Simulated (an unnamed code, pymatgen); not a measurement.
# Powder pattern of LuTi3B

Space group Pm-3m (no. 221), a = 4.4100 Å.

| site | atom | x | y | z |
| --- | --- | --- | --- | --- |
| 1a | Lu | 0 | 0 | 0 |
| 3c | Ti | 1/2 | 0 | 1/2 |
| 1b | B | 1/2 | 1/2 | 1/2 |

A made-up structure: cell and coordinates come from a PBEsol relaxation of a made-up starting structure.

Predict the lines for neutrons of λ = 1 Å (absorption by B left out), 2° to 80° (the 25 strongest lines), with isotropic B of 0.44 Å² (Lu), 0.59 Å² (Ti) and 0.82 Å² (B).

```tsv
2θ (°)	d (Å)	I	hkl
13.020	4.4100	11.5	100
18.453	3.1183	100.0	110
22.650	2.5461	12.0	111
26.212	2.2050	0.5	200
29.372	1.9722	9.3	210
32.248	1.8004	64.4	211
37.409	1.5592	0.4	220
39.770	1.4700	6.5	221, 300
42.020	1.3946	37.4	310
44.177	1.3297	8.7	311
46.252	1.2731	0.2	222
48.258	1.2231	3.6	320
50.203	1.1786	51.8	321
55.741	1.0696	5.6	410, 322
57.505	1.0394	29.4	411, 330
59.235	1.0117	4.5	331
60.934	0.9861	0.3	420
62.606	0.9623	4.6	421
64.253	0.9402	15.6	332
67.482	0.9002	0.3	422
69.068	0.8820	2.5	430, 500
70.637	0.8649	38.7	431, 510
72.191	0.8487	3.8	511, 333
75.260	0.8189	5.2	432, 520
76.778	0.8052	21.9	521
```

The strongest lines are 110 at 18.45°, 211 at 32.25° and 321 at 50.20°. These are simulated lines (pymatgen; kinematic powder neutron diffraction, constant wavelength, bound coherent scattering lengths of natural elements, Lorentz factor 1/(sin² θ cos θ), nuclear scattering alone).

Intensity goes as |F|² × multiplicity × Lorentz factor, with F = Σ b exp(−B s²) × Σ exp 2πi(hx + ky + lz) over the elements, s = sin θ/λ (b in fm):

| hkl | s (Å⁻¹) | Lu: b·T × phase sum | Ti: b·T × phase sum | B: b·T × phase sum | abs F | m | L | I |
| --- | --- | --- | --- | --- | --- | --- | --- | --- |
| 110 | 0.160 | 7.13 × (1.00) | -3.39 × (-1.00) | 5.19 × (1.00) | 15.7 | 12 | 39.4 | 100.0 |
| 211 | 0.278 | 6.97 × (1.00) | -3.29 × (-1.00) | 4.98 × (1.00) | 15.2 | 24 | 13.5 | 64.4 |
| 420 | 0.507 | 6.44 × (1.00) | -2.95 × (3.00) | 4.29 × (1.00) | 1.9 | 24 | 4.5 | 0.3 |

For 110, |F| is 70 % of what all atoms in phase would give; for 420 it is 10 %.

Run times and hardware (LuTi3B), all on 4 threads of Intel Xeon Platinum 8259CL at 2.50GHz (Skylake/Cascade Lake), shared host:

| program | run | level | atoms | k-mesh | cutoff | wall time |
| --- | --- | --- | --- | --- | --- | --- |
| pymatgen | neutron powder pattern | – | – | – | – | 1.8 s |
| unnamed code | cell relaxation | PBEsol | 5 | 6×6×6 | 420 eV | 14 s |

[Logs are printed without paths, hosts, clocks, repeated set-up lines and the standing remarks that a program may print on its own settings, such as how far it seeks lower states.]

[A formula made up here can match a known compound.]
